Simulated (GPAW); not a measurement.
**MnSi15 (Si32 Mn2 d3p84): parallel and opposed starts**

A self-consistent run ends on one state, which hangs on the start. Several orders of MnSi15 (Si32 Mn2 d3p84) are started in GPAW and their energies compared.

Program: GPAW 26.7.0. Level of theory: PBE with U = 4 eV on Mn d; plane waves with GPAW's PAW setups, scalar-relativistic. Results are calculated unless marked as measured.

## Step 1: The starting structure

Symmetry: P222_1, No. 17, orthorhombic system. Conventional cell: a = 10.862 Å, b = 10.862 Å, c = 5.431 Å, α = 90.00°, β = 90.00°, γ = 90.00°. Nearest to Mn lie 4 Si at 2.35 Å. Nearest to Si lie 2 Mn at 2.35 Å and 2 Si at 2.35 Å. Nearest to Si lie 3 Si at 2.35 Å and 1 Mn at 2.35 Å. Nearest to Si lie 4 Si at 2.35 Å. Nearest to Si lie 4 Si at 2.35 Å. substitutional dopants on the host's lattice, its constants typed without a cited source, atoms not relaxed. Farther neighbours are not listed.

The cell is a made-up one and need not be a known phase.

## Step 2: Order 1, typed as ferro ++

Parallel moments need no larger cell; this start tests for a ferromagnetic state only. A Hubbard U of customary size acts on the open shell; it was not fitted to this crystal.

Contents of order1.py:

```python
import json
import numpy as np
from ase import Atoms
from ase.parallel import paropen, parprint
from gpaw import GPAW

atoms = Atoms(['Mn', 'Si', 'Mn', 'Si', 'Si', 'Si', 'Si', 'Si', 'Si', 'Si', 'Si', 'Si', 'Si', 'Si', 'Si', 'Si', 'Si', 'Si', 'Si', 'Si', 'Si', 'Si', 'Si', 'Si', 'Si', 'Si', 'Si', 'Si', 'Si', 'Si', 'Si', 'Si'],
    cell=[[10.862, 0.0, 0.0],
         [0.0, 10.862, 0.0],
         [0.0, 0.0, 5.431]],
    scaled_positions=[[0.0, 0.0, 0.0],
         [0.125, 0.125, 0.25],
         [0.0, 0.25, 0.5],
         [0.125, 0.375, 0.75],
         [0.25, 0.0, 0.5],
         [0.375, 0.125, 0.75],
         [0.25, 0.25, 0.0],
         [0.375, 0.375, 0.25],
         [0.0, 0.5, 0.0],
         [0.125, 0.625, 0.25],
         [0.0, 0.75, 0.5],
         [0.125, 0.875, 0.75],
         [0.25, 0.5, 0.5],
         [0.375, 0.625, 0.75],
         [0.25, 0.75, 0.0],
         [0.375, 0.875, 0.25],
         [0.5, 0.0, 0.0],
         [0.625, 0.125, 0.25],
         [0.5, 0.25, 0.5],
         [0.625, 0.375, 0.75],
         [0.75, 0.0, 0.5],
         [0.875, 0.125, 0.75],
         [0.75, 0.25, 0.0],
         [0.875, 0.375, 0.25],
         [0.5, 0.5, 0.0],
         [0.625, 0.625, 0.25],
         [0.5, 0.75, 0.5],
         [0.625, 0.875, 0.75],
         [0.75, 0.5, 0.5],
         [0.875, 0.625, 0.75],
         [0.75, 0.75, 0.0],
         [0.875, 0.875, 0.25]],
    pbc=True,
    magmoms=[4.5, 0.0, 4.5, 0.0, 0.0, 0.0, 0.0, 0.0, 0.0, 0.0, 0.0, 0.0, 0.0, 0.0, 0.0, 0.0, 0.0, 0.0, 0.0, 0.0, 0.0, 0.0, 0.0, 0.0, 0.0, 0.0, 0.0, 0.0, 0.0, 0.0, 0.0, 0.0])
atoms.calc = GPAW(mode={'name': 'pw', 'ecut': 450},
    xc='PBE',
    kpts={'size': (3, 3, 5), 'gamma': True},
    occupations={'name': 'fermi-dirac', 'width': 0.05},
    convergence={'density': 1e-05, 'energy': 1e-05},
    maxiter=200,
    mixer={'name': 'pulay', 'beta': 0.05, 'nmaxold': 6, 'weight': 50},
    setups={'Mn': ':d,4.0'},
    symmetry={'tolerance': 1e-4},
    txt='order1.txt')
e = atoms.get_potential_energy(force_consistent=True)
res = {'free_energy': e, 'energy_sigma0': atoms.get_potential_energy(), 'fermi_energy': atoms.calc.get_fermi_level()}
res['moments'] = atoms.get_magnetic_moments().tolist()
res['total'] = atoms.get_magnetic_moment()
parprint('site moments (muB):', np.round(res['moments'], 3))
parprint(f"total moment: {res['total']:.3f} muB")
parprint(f'free energy: {e:.6f} eV')
atoms.calc.write('order1.gpw')
with paropen('results.json', 'w') as f:
    json.dump(res, f)
```

Run with:

```console
OMP_NUM_THREADS=1 mpirun -n 4 gpaw python order1.py > order1.log
```

Numbers of over 12 decimals in the logs are rounded to 6 here.

The log of the run:

```text
site moments (muB): [ 3.884e+00 -1.860e-01  3.884e+00 -9.300e-02  3.000e-03 -1.500e-02
  3.000e-03 -1.100e-02 -7.000e-03 -1.000e-02 -7.000e-03 -9.300e-02
 -1.000e-03 -9.000e-03 -1.000e-03 -1.100e-02 -9.000e-03 -1.500e-02
 -9.000e-03 -1.100e-02  3.000e-03 -1.860e-01  3.000e-03 -9.300e-02
 -7.000e-03 -9.000e-03 -7.000e-03 -1.100e-02 -1.000e-03 -1.000e-02
 -1.000e-03 -9.300e-02]
total moment: 6.651 muB
free energy: -173.234262 eV

--- order1.txt ---
Input parameters:
  mode=PW(ecut=450),
  convergence={'density': 1e-05, 'energy': 1e-05},
  kpts=MonkhorstPack(size=(3, 3, 5), gamma=True),
  maxiter=200,
  mixer=Pulay(name='pulay', nmaxold=6, beta=0.05, weight=50, sigma=0.015, g_ss=None),
  occupations=Occupations(name='fermi-dirac', width=0.05),
  setups={'Mn': ':d,4.0'},
  symmetry=Symmetry(tolerance=0.0001),
  xc=XC(name='PBE')

Diagonalizing LCAO Hamiltonian
Converting LCAO to pw mode
        .--------------------------.
       /|                          |
      / |                          |
     /  |  Si           Si         |
    /   |      Si            Si    |
   /  Si|           Si             |
  /    Si        Si  Si        Si  |
 *      .--Si------------Si--------.
 |     / Si Si        Si Si       /
 | Mn /      Si Si         Si    /
 |   Si Si    Si  Si Si    Si   /
 |  /Si            Si          /
 | /     Si            Si     /
 |/                          /
 Mn------------Si-----------*

Atoms  # Å, Bohr magnetons
|    | symbol |        x |        y |        z |    initial magnetic moments |
|----|--------|----------|----------|----------|-----------------------------|
|  0 |     Mn | 0.000000 | 0.000000 | 0.000000 | ( 0.0000,  0.0000,  4.5000) |
|  1 |     Si | 1.357750 | 1.357750 | 1.357750 | ( 0.0000,  0.0000,  0.0000) |
|  2 |     Mn | 0.000000 | 2.715500 | 2.715500 | ( 0.0000,  0.0000,  4.5000) |
|  3 |     Si | 1.357750 | 4.073250 | 4.073250 | ( 0.0000,  0.0000,  0.0000) |
|  4 |     Si | 2.715500 | 0.000000 | 2.715500 | ( 0.0000,  0.0000,  0.0000) |
|  5 |     Si | 4.073250 | 1.357750 | 4.073250 | ( 0.0000,  0.0000,  0.0000) |
|  6 |     Si | 2.715500 | 2.715500 | 0.000000 | ( 0.0000,  0.0000,  0.0000) |
|  7 |     Si | 4.073250 | 4.073250 | 1.357750 | ( 0.0000,  0.0000,  0.0000) |
|  8 |     Si | 0.000000 | 5.431000 | 0.000000 | ( 0.0000,  0.0000,  0.0000) |
|  9 |     Si | 1.357750 | 6.788750 | 1.357750 | ( 0.0000,  0.0000,  0.0000) |
| 10 |     Si | 0.000000 | 8.146500 | 2.715500 | ( 0.0000,  0.0000,  0.0000) |
| 11 |     Si | 1.357750 | 9.504250 | 4.073250 | ( 0.0000,  0.0000,  0.0000) |
| 12 |     Si | 2.715500 | 5.431000 | 2.715500 | ( 0.0000,  0.0000,  0.0000) |
| 13 |     Si | 4.073250 | 6.788750 | 4.073250 | ( 0.0000,  0.0000,  0.0000) |
| 14 |     Si | 2.715500 | 8.146500 | 0.000000 | ( 0.0000,  0.0000,  0.0000) |
| 15 |     Si | 4.073250 | 9.504250 | 1.357750 | ( 0.0000,  0.0000,  0.0000) |
| 16 |     Si | 5.431000 | 0.000000 | 0.000000 | ( 0.0000,  0.0000,  0.0000) |
| 17 |     Si | 6.788750 | 1.357750 | 1.357750 | ( 0.0000,  0.0000,  0.0000) |
[...]
| 22 |     Si | 8.146500 | 2.715500 | 0.000000 | ( 0.0000,  0.0000,  0.0000) |
| 23 |     Si | 9.504250 | 4.073250 | 1.357750 | ( 0.0000,  0.0000,  0.0000) |
| 24 |     Si | 5.431000 | 5.431000 | 0.000000 | ( 0.0000,  0.0000,  0.0000) |
| 25 |     Si | 6.788750 | 6.788750 | 1.357750 | ( 0.0000,  0.0000,  0.0000) |
| 26 |     Si | 5.431000 | 8.146500 | 2.715500 | ( 0.0000,  0.0000,  0.0000) |
| 27 |     Si | 6.788750 | 9.504250 | 4.073250 | ( 0.0000,  0.0000,  0.0000) |
| 28 |     Si | 8.146500 | 5.431000 | 2.715500 | ( 0.0000,  0.0000,  0.0000) |
| 29 |     Si | 9.504250 | 6.788750 | 4.073250 | ( 0.0000,  0.0000,  0.0000) |
| 30 |     Si | 8.146500 | 8.146500 | 0.000000 | ( 0.0000,  0.0000,  0.0000) |
| 31 |     Si | 9.504250 | 9.504250 | 1.357750 | ( 0.0000,  0.0000,  0.0000) |

Unit cell  # Å
| periodic |         x |         y |        z |   lengths |    angles |
|----------|-----------|-----------|----------|-----------|-----------|
|      yes | 10.862000 |  0.000000 | 0.000000 | 10.862000 | 90.000000 |
|      yes |  0.000000 | 10.862000 | 0.000000 | 10.862000 | 90.000000 |
|      yes |  0.000000 |  0.000000 | 5.431000 |  5.431000 | 90.000000 |

Number of symmetries: 2

BZ-sampling:
  Number of BZ points: 45
  Number of IBZ points: 16

  Monkhorst-Pack size: [3, 3, 5]
  Monkhorst-Pack shift: [0, 0, 0]

K-points  # in reciprocal-cell coordinates
|     |                                coordinates |     weight |
|-----|--------------------------------------------|------------|
|   0 | (  0.00000000,   0.00000000,   0.00000000) | 0.02222222 |
|   1 | (  0.00000000,   0.00000000,   0.20000000) | 0.04444444 |
|   2 | (  0.00000000,   0.00000000,   0.40000000) | 0.04444444 |
|   3 | (  0.00000000,   0.33333333,   0.00000000) | 0.04444444 |
|   4 | (  0.00000000,   0.33333333,   0.20000000) | 0.08888889 |
|   5 | (  0.00000000,   0.33333333,   0.40000000) | 0.08888889 |
|   6 | (  0.33333333,   0.00000000,  -0.40000000) | 0.04444444 |
|   7 | (  0.33333333,   0.00000000,  -0.20000000) | 0.04444444 |
|   8 | (  0.33333333,   0.00000000,   0.00000000) | 0.04444444 |
|   9 | (  0.33333333,   0.00000000,   0.20000000) | 0.04444444 |
| ... |                                            |            |
|  15 | (  0.33333333,   0.33333333,   0.40000000) | 0.08888889 |

Plane wave coefficients: 13930
Cutoff: 450.000000 eV

Spin-components: 2 (collinear spins)
Bands:           100
Projectors:      162
Spin-degeneracy: 1
Datatype:        complex128

Parallelization:
  kpt:    4
  domain: 1
  band:   1

Density:
  Valence electrons: 150.0
  Components: 2
  Grid points: [54 54 27]
  Charge: 0.0  # |e|

Potential:
  Grid points: [54 54 27]

species:
  Mn:
    name:    Manganese
    Z:       25.0
    valence: 15
    core:    10
    charge:  0.0  # [|e|]
    Hubbard: {U: 4.0,  # eV
              l: 2,
              scale: True}
    compensation charges:
      type: gauss
      rc: 0.38  # [Å]
      lmax: 2
    cutoffs:
      filter: 2.14  # [Å]
      core: 0.86  # [Å]
    projectors
    | kind |    occ | energy [eV] | rcut [Å] |
    |------|--------|-------------|----------|
    |   3s |  2.000 |     -85.859 |    1.275 |
    |   4s |  2.000 |      -5.106 |    1.275 |
    |   3p |  6.000 |     -54.597 |    1.281 |
    |   4p |  0.000 |      -1.371 |    1.281 |
    |   3d |  5.000 |      -6.771 |    1.138 |
    |    d |        |      20.441 |    1.138 |

    Using partial waves for Mn as LCAO basis

  Si:
    name:    Silicon
    Z:       14.0
    valence: 4
    core:    10
    charge:  0.0  # [|e|]
    compensation charges:
      type: gauss
      rc: 0.33  # [Å]
      lmax: 2
    cutoffs:
      filter: 1.86  # [Å]
      core: 2.06  # [Å]
    projectors
    | kind |    occ | energy [eV] | rcut [Å] |
    |------|--------|-------------|----------|
    |   3s |  2.000 |     -10.812 |    1.058 |
    |   3p |  2.000 |      -4.081 |    1.058 |
    |    s |        |      16.399 |    1.058 |
    |    p |        |      23.130 |    1.058 |
    |    d |        |       0.000 |    1.058 |

    Using partial waves for Si as LCAO basis

Reference energy: -299618.503652  # eV

eigensolver:
  PPCG
  Converge bands: occupied
  niter=2

density mixing:
  Pulay-Mixer
  Linear mixing parameters: 0.05
  Old densities: 6
  Fourier metric: weight=50, sigma=0.015

occupation numbers:
  Fermi-Dirac:
    width: 0.0500  # eV

poisson solver:
  ecut: 3600.000000  # eV

xc functional:
  name: PBE with 2 nearest neighbor stencil

convergence criteria:
- Maximum integral of absolute [dens]ity change: 1e-05 electrons / valence electron
- Maximum [total energy] change in last 3 cyles: 1e-05 eV / valence electron
- Maximum integral of absolute [eigenst]ate change: 4e-08 eV^2 / valence electron
maximum number of iterations: 200

SCF iterations
|iter     |      energy | eigst |  dens |  magmom |
|---------|-------------|-------|-------|---------|
|iter:   1|       0s | -173.745453 | +0.31 |       |  +9.0228|
|iter:   2|      54s | -173.975602 | -1.00 | -0.86 |  +8.9404|
|iter:   3|     108s | -173.585200 | -2.10 | -0.89 |  +8.7287|
|iter:   4|     161s | -173.238543 | -1.25 | -0.96 |  +7.6959|
|iter:   5|     216s | -173.118919 | -2.16 | -1.57 |  +7.6687|
|iter:   6|     270s | -173.236662 | -2.42 | -1.62 |  +7.3667|
|iter:   7|     325s | -173.188202 | -3.27 | -1.78 |  +7.3927|
|iter:   8|     381s | -173.199786 | -3.18 | -1.87 |  +7.1388|
|iter:   9|     437s | -173.198304 | -3.66 | -2.15 |  +7.0774|
|iter:  10|     492s | -173.201796 | -3.83 | -2.31 |  +6.9736|
[... 14 iterations left out ...]
|iter:  25|    1273s | -173.208567c| -7.50c| -4.29 |  +6.6494|
|iter:  26|    1299s | -173.208563c| -7.96c| -4.42 |  +6.6508|
|iter:  27|    1324s | -173.208564c| -7.85c| -4.51 |  +6.6511|
|iter:  28|    1350s | -173.208567c| -7.99c| -4.70 |  +6.6503|
|iter:  29|    1375s | -173.208566c| -8.43c| -4.73 |  +6.6504|
|iter:  30|    1400s | -173.208566c| -8.57c| -4.76 |  +6.6505|
|iter:  31|    1426s | -173.208567c| -8.39c| -4.82 |  +6.6505|
|iter:  32|    1452s | -173.208567c| -8.57c| -4.96 |  +6.6505|
|iter:  33|    1478s | -173.208568c| -8.72c| -4.97 |  +6.6504|
|iter:  34|    1504s | -173.208567c| -8.84c| -5.03c|  +6.6506|

Converged in 34 steps
Energy contributions relative to reference atoms: (reference = -299618.503652)

Energy contributions:
  Kinetic:         277.988384
  Coulomb:        -240.976042
  Zero:             -0.122012
  External:          0.000000
  Xc:             -210.073202
  Entropy:          -0.051389
  Spinorbit:         0.000000
  ----------------------------
  Free energy:    -173.234262
  Extrapolated:   -173.208567

dipole moment: (-95.962668, -95.141355, -94.822855)  # |e|*Ang

Total magnetic moment: (0.000000, 0.000000, 6.650582)

Local magnetic moments
|        x |        y |         z |
|----------|----------|-----------|
| 0.000000 | 0.000000 |  3.883701 |  # Mn   0
| 0.000000 | 0.000000 | -0.185901 |  # Si   1
| 0.000000 | 0.000000 |  3.883702 |  # Mn   2
| 0.000000 | 0.000000 | -0.092642 |  # Si   3
| 0.000000 | 0.000000 |  0.002814 |  # Si   4
| 0.000000 | 0.000000 | -0.015211 |  # Si   5
| 0.000000 | 0.000000 |  0.002814 |  # Si   6
| 0.000000 | 0.000000 | -0.010721 |  # Si   7
| 0.000000 | 0.000000 | -0.007488 |  # Si   8
| 0.000000 | 0.000000 | -0.009552 |  # Si   9
| 0.000000 | 0.000000 | -0.007488 |  # Si  10
| 0.000000 | 0.000000 | -0.092642 |  # Si  11
| 0.000000 | 0.000000 | -0.000825 |  # Si  12
| 0.000000 | 0.000000 | -0.009031 |  # Si  13
| 0.000000 | 0.000000 | -0.000825 |  # Si  14
| 0.000000 | 0.000000 | -0.010721 |  # Si  15
[...]
| 0.000000 | 0.000000 |  0.002814 |  # Si  22
| 0.000000 | 0.000000 | -0.092642 |  # Si  23
| 0.000000 | 0.000000 | -0.006631 |  # Si  24
| 0.000000 | 0.000000 | -0.009031 |  # Si  25
| 0.000000 | 0.000000 | -0.006631 |  # Si  26
| 0.000000 | 0.000000 | -0.010721 |  # Si  27
| 0.000000 | 0.000000 | -0.000825 |  # Si  28
| 0.000000 | 0.000000 | -0.009552 |  # Si  29
| 0.000000 | 0.000000 | -0.000825 |  # Si  30
| 0.000000 | 0.000000 | -0.092642 |  # Si  31

Fermi level: 5.038
Eigenvalues  # (at kpt = [0.000, 0.000, 0.000])
| band index |      eig [eV] | occ [0-1] |      eig [eV] | occ [0-1] |
|------------|---------------|-----------|---------------|-----------|
|          0 |       -75.998 |     1.000 |       -71.654 |     1.000 |
|        ... |               |           |               |           |
|         66 |         3.239 |     1.000 |         4.142 |     1.000 |
|         67 |         3.419 |     1.000 |         4.254 |     1.000 |
|         68 |         3.457 |     1.000 |         4.519 |     1.000 |
|         69 |         3.482 |     1.000 |         4.987 |     0.734 |
|         70 |         3.599 |     1.000 |         5.139 |     0.116 |
|         71 |         3.675 |     1.000 |         5.179 |     0.056 |
|         72 |         3.726 |     1.000 |         5.696 |     0.000 |
|         73 |         4.307 |     1.000 |         5.875 |     0.000 |
|         74 |         4.381 |     1.000 |         5.923 |     0.000 |
|         75 |         4.409 |     1.000 |         5.971 |     0.000 |
|         76 |         4.618 |     1.000 |         6.045 |     0.000 |
|         77 |         4.819 |     0.988 |         6.240 |     0.000 |
|         78 |         5.102 |     0.217 |         6.353 |     0.000 |
|         79 |         6.052 |     0.000 |         6.504 |     0.000 |
|         80 |         6.143 |     0.000 |         6.707 |     0.000 |
|         81 |         6.162 |     0.000 |         6.731 |     0.000 |
|        ... |               |           |               |           |
|         99 |         8.557 |     0.000 |         8.956 |     0.000 |

No gap
No difference between direct/indirect transitions
```

Elapsed: 26 min, on 4 MPI ranks of Arm Neoverse N1, shared host; peak memory 2.4 GiB; 1.8 h of CPU time.

Spin moment in the augmentation sphere by element, in μB:

| element | atoms | mean | spread (r.m.s.) | least | largest |
| --- | --- | --- | --- | --- | --- |
| Mn | 2 | 3.88 | 0.00 | 3.88 | 3.88 |
| Si | 30 | -0.03 | 0.05 | -0.19 | 0.00 |

The atoms farthest from the mean of their element:

| atom | x, y, z (Å) | spin moment in the augmentation sphere (μB) |
| --- | --- | --- |
| Si2 | 1.36, 1.36, 1.36 | -0.19 |
| Si22 | 9.50, 1.36, 4.07 | -0.19 |
| Si12 | 1.36, 9.50, 4.07 | -0.09 |
| Si4 | 1.36, 4.07, 4.07 | -0.09 |
| Si24 | 9.50, 4.07, 1.36 | -0.09 |
| Si32 | 9.50, 9.50, 1.36 | -0.09 |
| Si5 | 2.72, 0.00, 2.72 | 0.00 |
| Si7 | 2.72, 2.72, 0.00 | 0.00 |

Read from the output:

```
magnetization : 6.651 μB
final state   : ferromagnetic
```

After 34 cycles the largest moment stands at 3.88 μB.

(Continued in part 2 of 2.)

[Logs and program files are shortened in this print: banners, set-up blocks, solver, clock and traceback lines can be left out without a mark of their own.]

[Logs are printed without paths, hosts, clocks, repeated set-up lines and the standing remarks that a program may print on its own settings, such as how far it seeks lower states.]

[Hosts, paths, dates, database ids (printed as entryN), source tags and the programs' standing remarks are cut or masked in the printed files.]

[Where a cell is said to come from a database of computed structures, the database is the Materials Project.]
